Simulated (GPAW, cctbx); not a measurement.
## How far are the atoms of Cd2Si4AgRh3 from free atoms?

Aim: compute the bonding part of the density of Cd2Si4AgRh3, find which reflections carry it, and see how it biases an ordinary refinement.

The cell comes from substitution in a known structure type and wasn't matched to any measured phase. All numbers below are calculated.

## 1. Relax the structure

The density hangs on the geometry, so cell and atoms are relaxed first, with the symmetry held. The cutoff is set higher than for the density because stress converges slowly with plane waves.

Settings: GPAW 26.7.0, PBE, 570 eV, 5×5×2 k-points (along the axes of the calculation cell), Fermi–Dirac width 0.1 eV, BFGS to 0.03 eV/Å.

```text
cell
1.0
     3.931000000    0.000000000    0.000000000
     0.000000000    3.931000000    0.000000000
     0.000000000    0.000000000    9.344000000
Cd Ag Rh Si
2 1 3 4
Direct
0.000000000 0.500000000 0.250700000
0.500000000 0.000000000 0.749300000
0.500000000 0.500000000 0.000000000
0.500000000 0.500000000 0.500000000
0.000000000 0.000000000 0.000000000
0.000000000 0.000000000 0.500000000
0.000000000 0.500000000 0.627800000
0.500000000 0.000000000 0.136600000
0.500000000 0.000000000 0.372200000
0.000000000 0.500000000 0.863400000
```

```console
$ OMP_NUM_THREADS=1 mpirun -n 4 gpaw python run.py > gpaw.log
```

```text
BFGS:    0      -49.275219        2.633859
BFGS:    1      -49.571193        2.328333
BFGS:    2      -50.362788        1.555563
BFGS:    3      -50.818959        1.248783
...
BFGS:   15      -51.111941        0.158128
BFGS:   16      -51.114086        0.061132
BFGS:   17      -51.114518        0.028455
cell  4.1813 4.1813 9.6295  90.00 90.00 90.00
volume 168.352 A^3, largest force 0.028 eV/A, largest stress 0.06 GPa
```

The cell moved far, while the k-mesh and basis were chosen for the start, so the final shape may be somewhat biased.

After 17 steps the volume has changed by +16.6 % and the energy by -1.839 eV; the largest stress left is 0.06 GPa. It took 5.8 min on 4 cores of Intel(R) Xeon(R) Platinum 8488C (Sapphire Rapids) (shared host), peak memory 1.7 GiB.

Relaxed structure: P-4m2 (no. 115), a = 4.1813 Å, b = 4.1813 Å, c = 9.6295 Å, α = 90.00°, β = 90.00°, γ = 90.00°.

| atom | mult. | x | y | z |
| --- | --- | --- | --- | --- |
| Cd1 | 2 | 0 | 1/2 | 0.2528 |
| Ag1 | 1 | 1/2 | 1/2 | 0 |
| Rh1 | 1 | 1/2 | 1/2 | 1/2 |
| Rh2 | 1 | 0 | 0 | 0 |
| Rh3 | 1 | 0 | 0 | 1/2 |
| Si1 | 2 | 0 | 1/2 | 0.6219 |
| Si2 | 2 | 1/2 | 0 | 0.1394 |

## 2. Density and charge transfer

X-rays see the whole electron density, so the PAW density is rebuilt with its core regions. Subtracting spherical free atoms from the same code cancels the cores and leaves the deformation density Δρ, the part due to bonding.

Settings: PBE, 450 eV, 6×6×3 k-points (along the axes of the calculation cell), Fermi–Dirac width 0.1 eV; primitive cell of 10 atoms.

```console
$ OMP_NUM_THREADS=1 mpirun -n 4 gpaw python run.py > gpaw.log
```

```text
|iter:   1|       0s |  -54.618853 | +0.34 |       |
|iter:   2|       2s |  -53.639920 | -1.50 | -1.14 |
|iter:   3|       4s |  -59.054034 | -0.71 | -1.18 |
...
|iter:  13|      21s |  -50.939305c| -6.56 | -4.38c|
|iter:  14|      23s |  -50.939306c| -7.25 | -4.90c|
|iter:  15|      24s |  -50.939305c| -7.52c| -5.36c|
```

```text
grid (42, 42, 96)  electrons 334.000  moved by bonding 2.258 e
deformation density beyond 0.5 A of the nuclei: max 0.205, min -0.232 e/A^3
atom        x       y       z   Voronoi charge  moment
Cd1    0.0000  0.5000  0.2528      0.378       0.00
Cd2    0.5000  0.0000  0.7472      0.378       0.00
Ag3    0.5000  0.5000  0.0000      0.152       0.00
Rh4    0.5000  0.5000  0.5000     -0.050       0.00
Rh5    0.0000  0.0000  0.0000     -0.132       0.00
Rh6    0.0000  0.0000  0.5000     -0.048       0.00
Si7    0.0000  0.5000  0.6219     -0.164       0.00
Si8    0.5000  0.0000  0.1394     -0.176       0.00
Si9    0.5000  0.0000  0.3781     -0.164       0.00
Si10   0.0000  0.5000  0.8606     -0.176       0.00
mean inner potential of superposed free atoms 21.838 V
total magnetic moment 0.000 muB
```

Deformation density in a plane through the shortest contact of the Si atom at the origin, in 0.01 e/Å³ (clipped at ±99); x from -1.6 to 3.9 Å, y from 2.4 down to -2.4 Å:

```text
  2   .   .   1   3   2   1   0   0   0   1   1  -5 -12   .   .
  .   .   .   4   2   2   1   0   0   0   1   1  -6  -7   .   .
 -2   6 -13   3   4   2   0   0   0   0   1   2  -2 -10 -12 -13
 -4  -1   6  10   6   1   0   0   0   0   0   3   5   1  -6  -7
  0   2   6   7   1  -5  -2   3   4  -1  -5  -2   3   4   2   0
  0   0  -1  -3   .  -5   1  12  12   3  -4   .  -4  -1   0   0
 -1  -2  -5  -6   .   .   6  18  19   7   .   .  -5  -5  -1   0
  0   0  -1  -3   .  -5   1  12  12   3  -4   .  -4  -1   0   0
  0   2   6   7   1  -5  -2   3   4  -1  -5  -2   3   4   2   0
 -4  -1   6  10   6   1   0   0   0   0   0   3   5   1  -6  -7
 -2   6 -13   3   4   2   0   0   0   0   1   2  -2 -10 -12 -13
  .   .   .   4   2   2   1   0   0   0   1   1  -6  -7   .   .
  2   .   .   1   3   2   1   0   0   0   1   1  -5 -12   .   .
```

Atoms in or within 0.15 Å of the plane: Ag (3.6, 2.1), Ag (3.6, -2.1), Rh (-1.2, 2.1), Rh (-1.2, -2.1), Si (0.0, 0.0), Si (2.3, 0.0) Å. Dots mark points within about 0.45 Å of a nucleus; large values next to them are atomic features.

Si gains most (-0.17 e) and Cd loses most (+0.38 e), in averages over each element's sites, which isn't the order of electronegativity: valence and coordination count too, and Voronoi cells cut space at the midplane whatever the atoms' sizes. Such charges fall far short of formal ones, since overlapping free atoms already put density on their neighbours. Along the shortest contact from the Si atom at the map's origin, Si–Si at 2.30 Å, Δρ is +0.20 e/Å³ at the midpoint: a bond charge, the mark of covalency. At the midpoints of other shortest contacts it is +0.10 (Rh–Si, 2.40 Å), +0.05 (Ag–Si, 2.48 Å), +0.04 (Ag–Rh, 2.96 Å) and +0.04 (Rh–Rh, 2.96 Å) e/Å³. Point values carry grid noise of about 0.01 e/Å³. The run needed 15 iterations, 35 s.

## 3. From the density to structure factors

The Fourier components of Δρ, added to those of the free atoms, give the static X-ray structure factors; the Mott–Bethe relation turns them into the Fourier components V of the potential that fast electrons feel.

```text
static structure factors of the conventional cell: F in electrons, V (Mott-Bethe) in volts
   h  k  l      d  |F| table  |F| free   |F| DFT   change   |V| free  |V| DFT  change %
   0  0  1  9.6295     1.746     1.749     1.832    0.083     0.464    0.255    -45.0
   0  0  2  4.8148    76.146    76.027    76.472    0.445     3.846    3.565     -7.3
   1  0  0  4.1813     2.145     2.145     1.932   -0.213     0.069    0.032    -53.4
   1  0  1  3.8353    53.230    53.190    52.565   -0.625     0.773    1.019     31.7
   0  0  3  3.2098     2.128     2.111     1.932   -0.180     0.235    0.184    -21.5
   1  0  2  3.1570     3.346     3.342     3.218   -0.124     0.103    0.107      4.4
   1  1  0  2.9566    30.886    30.583    30.330   -0.253     0.139    0.079    -43.4
   1  1  1  2.8264     5.157     5.150     5.047   -0.103     0.170    0.193     13.2
   1  0  3  2.5461   102.357   102.320   102.138   -0.182     4.989    5.021      0.6
   1  1  2  2.5195   227.500   227.171   226.673   -0.498     9.455    9.541      0.9
   0  0  4  2.4074   184.522   184.122   183.574   -0.548     6.238    6.325      1.4
   1  1  3  2.1747     1.859     1.847     1.809   -0.038     0.113    0.118      4.3
   2  0  0  2.0907   246.718   246.433   245.773   -0.660    10.420   10.499      0.8
   1  0  4  2.0863    13.055    13.048    13.029   -0.019     0.700    0.703      0.3
```

The largest X-ray change is -0.66 e on 200, 0.3 % of |F|. For electrons V goes as (Z − F)/g², so a change of F counts against Z − F, which is small at low angle and wherever the atoms' terms cancel: |V| of 001 moves by -45.0 % (0.46 to 0.26 V) against +4.7 % in |F|. The last three rows still change by up to 0.66 e; the table stops while the angles are still low. The tabulated Hartree–Fock atoms differ from the free DFT atoms by up to 0.40 e, so the choice of reference atom matters too.

## 4. The functional ladder

The same geometry is run with other functionals, to see whether the bonding signal is larger than the spread between approximations. Free atoms are LDA for LDA and PBE otherwise. Any other changed setting is in the row's label.

| run | ΔF 101 (e) | ΔF 004 (e) | ΔF 112 (e) | q(Si) (e) | moved (e) | time |
| --- | --- | --- | --- | --- | --- | --- |
| PBE | -0.625 | -0.548 | -0.498 | -0.170 | 2.258 | 35 s |
| LDA | -0.601 | -0.538 | -0.487 | -0.155 | 2.204 | 36 s |
| revPBE | -0.627 | -0.509 | -0.477 | -0.172 | 2.288 | 36 s |

At the base's settings ΔF(101) spans -0.627 to -0.601 e, a spread of 4 % of the PBE value; over the three listed reflections the spread is at most 7 %, so sign and size hold across the functionals. Times are from shared hosts.

## 5. Refining ordinary atoms against data with bonding

Routine crystallography fits spherical atoms. To see the bias, intensities are simulated from tabulated atoms plus the DFT change ΔF, so that bonding alone can misfit (5658 reflections of the full sphere, merged to the counts below, to 0.5 Å, 0.5 % proportional noise plus counting noise, assumed isotropic U as listed, Δρ smeared by the mean U) and refined with cctbx over different ranges.

```csv
range,data,R1,GooF,U Cd1 (true 0.0053),U Ag1 (true 0.0054),U Rh1 (true 0.0055),U Rh2 (true 0.0055),largest shift (Å),"Δρ max, min (e/Å³)"
all data,841,0.0059,0.99,0.0053,0.0055,0.0054,0.0053,0.0004,"0.41, -0.45"
"low resolution, d > 0.84",191,0.0050,1.11,0.0051,0.0047,0.0058,0.0058,0.0010,"0.16, -0.17"
"high order, d < 0.75",574,0.0065,0.94,0.0053,0.0057,0.0052,0.0052,0.0009,"0.43, -0.34"
"occupancies free, d > 0.7",319,0.0051,1.06,0.0053,0.0052,0.0055,0.0055,0.0004,"0.23, -0.18"
```

With all data GooF is 0.99, so at this noise the bonding hardly shows; the top residual peak lies 1.84 Å from Cd and 1.94 Å from Si. No U is off by more than 3 s.u. at low resolution. With Cd1 held at 1 and the scale free, the other occupancies refine to Ag1 0.986(0.195), Rh1 1.011(0.204), Rh2 1.011(0.204) and Rh3 0.986(0.205), within three s.u. of full.

## 6. Answer

Bonding moves 2.26 e in the primitive cell of Cd2Si4AgRh3 and changes the structure factors of the conventional cell in the table above by at most 0.66 e (200, 0.3 %), and among reflections above 2 % of the strongest by up to 2.0 % (111). The shortest bond, Si–Si, has Δρ = +0.20 e/Å³ at its midpoint, a covalent bond charge. At the base's settings ΔF(101) spans -0.627 to -0.601 e, a spread of 4 % of the PBE value; over the three listed reflections the spread is at most 7 %, so sign and size hold across the functionals. With all data GooF is 0.99, so at this noise the bonding hardly shows. Limits: static density, frozen cores, no spin–orbit coupling.

[Outputs are excerpts: Python notices, other lines and further rows are left out; steps that failed or that the build refused (PBEsol, TPSS) are not shown.]

[Logs are printed without paths, hosts, clocks, repeated set-up lines and the standing remarks that a program may print on its own settings, such as how far it seeks lower states.]
